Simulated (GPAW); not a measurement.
Planning a run of GPAW 26.7.0 on Si4Cl (chlorine-terminated (111) film). The input:

```python
import json
import numpy as np
from gpaw.mpi import world
from ase import Atoms
from gpaw import GPAW, PW, FermiDirac

atoms = Atoms(['Si', 'Si', 'Si', 'Si', 'Si', 'Si', 'Si', 'Si', 'Cl', 'Cl'],
    cell=[[3.7634909901, 0.0000000000, 0.0000000000],
      [-1.8817454950, 3.2592788043, 0.0000000000],
      [0.0000000000, 0.0000000000, 24.3000000000]],
    scaled_positions=[[0.3333333333, 0.6666666667, 0.2861537979],
      [1.0000000000, 0.0000000000, 0.3197158962],
      [1.0000000000, 0.0000000000, 0.4171321127],
      [0.6666666667, 0.3333333333, 0.4514345711],
      [0.6666666667, 0.3333333333, 0.5485654289],
      [0.3333333333, 0.6666666667, 0.5828678873],
      [0.3333333333, 0.6666666667, 0.6802841038],
      [1.0000000000, 0.0000000000, 0.7138462021],
      [0.3333333333, 0.6666666667, 0.2007605344],
      [1.0000000000, 0.0000000000, 0.7992394656]],
    pbc=(True, True, False))
calc = GPAW(mode=PW(420),
    xc='PBE',
    kpts={'size': (9, 9, 1), 'gamma': True},
    occupations=FermiDirac(0.001),
    nbands=-11,
    convergence={'density': 1e-6, 'bands': -3},
    maxiter=100,
    txt='gs.txt')
atoms.calc = calc
res = {'energy': atoms.get_potential_energy()}
kpts = calc.get_ibz_k_points()
res['kpts'] = kpts
res['eigenvalues'] = [calc.get_eigenvalues(kpt=k) for k in range(len(kpts))]
res['n_electrons'] = calc.get_number_of_electrons()
calc.write('gs.gpw')

if world.rank == 0:
    with open('result.json', 'w') as f:
        json.dump(res, f, default=lambda x: x.tolist())
```

```sh
mpirun -n 8 gpaw python run.py
```

How long will it take on 8 MPI ranks of Arm Neoverse V2, shared host, and how much memory?

It took 31 s; on shared hardware allow 15 s to 62 s. Peak host memory was 1.5 GiB.

[Paths, hosts, dates, memory and timing lines, banners, echoed tables and standing remarks are left out of the program output.]

[Logs are printed without paths, hosts, clocks, repeated set-up lines and the standing remarks that a program may print on its own settings, such as how far it seeks lower states.]

[Runs of the session that timed out or met a known fault of the program may be left out.]

[Hosts, paths, dates, database ids (printed as entryN), source tags and the programs' standing remarks are cut or masked in the printed files.]
